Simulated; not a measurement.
## Sr3SnSe (hypothetical): pressure against volume, fitted and tested on a withheld row

System: Sr3SnSe (hypothetical), 3 Sr, 1 Sn and 1 Se in the cell, space group Pm-3m. From the study “Grüneisen parameters and expansion of Sr3SnSe (hypothetical, Pm-3m)”.

Method: DFT PBEsol, scalar-relativistic, plane waves, PAW. Settings shared by all rows: cutoff 420 eV, 6×6×6 k-mesh, Methfessel-Paxton occupations, smearing width 0.2 eV. Imaginary modes appear at V/V0 = 0.97, 0.985, 1, 1.015, 1.03 and 1.05, so too few stable volumes remain for a free-energy fit. In a metal soft modes also hang on the k-mesh and the smearing, which were not converged here.

Each row is one run; the cell is scaled evenly and the fractional positions agree within 0.0002.

Results; the value marked ? is withheld (times on 4 threads of Arm Neoverse V1, shared host):

| volume (Å³/atom) | pressure (GPa) | time |
| --- | --- | --- |
| 36.516 | 0.992 | 3.4 s |
| 37.08 | ? | 3.4 s |
| 38.21 | -0.438 | 3.4 s |
| 38.774 | -0.845 | 3.4 s |
| 39.527 | -1.342 | 3.4 s |

Q: Fit the rows given and predict the pressure at volume = 37.08 Å³/atom.

**Law.** The bulk modulus is B = −dP/d ln V, and it changes with volume, so the pressure is fitted as a parabola in u = ln(V/38.21). In symbols, P = c0 + c1 u + c2 u², with pressure in GPa.

**Fit.** Least squares on 4 rows gives c0 = -0.43748, c1 = -28.7542 and c2 = 61.0375.

| volume (Å³/atom) | u | computed | fit | computed − fit |
| --- | --- | --- | --- | --- |
| 36.516 | -0.045347 | 0.992 | 0.9919 | 0.0001 |
| 38.21 | 0 | -0.438 | -0.4375 | -0.0005 |
| 38.774 | 0.014653 | -0.845 | -0.8457 | 0.0007 |
| 39.527 | 0.033887 | -1.342 | -1.3418 | -0.0002 |

At V = 38.21, where u = 0, the slope gives B = −dP/d ln V = 28.8 GPa. The fit crosses zero pressure at u = -0.0148, V = 37.65 Å³/atom.

**Prediction.** At volume = 37.08 Å³/atom, u = -0.03002, so the law predicts 0.4807 GPa. The computed value is 0.475 GPa, 0.0057 below the prediction (1.2 % of it). The row lies between fitted rows, so this is an interpolation.

[Hosts, paths, dates, database ids (printed as entryN), source tags and the programs' standing remarks are cut or masked in the printed files.]

[A step with changed settings may run another functional than the one named; its input shows which.]
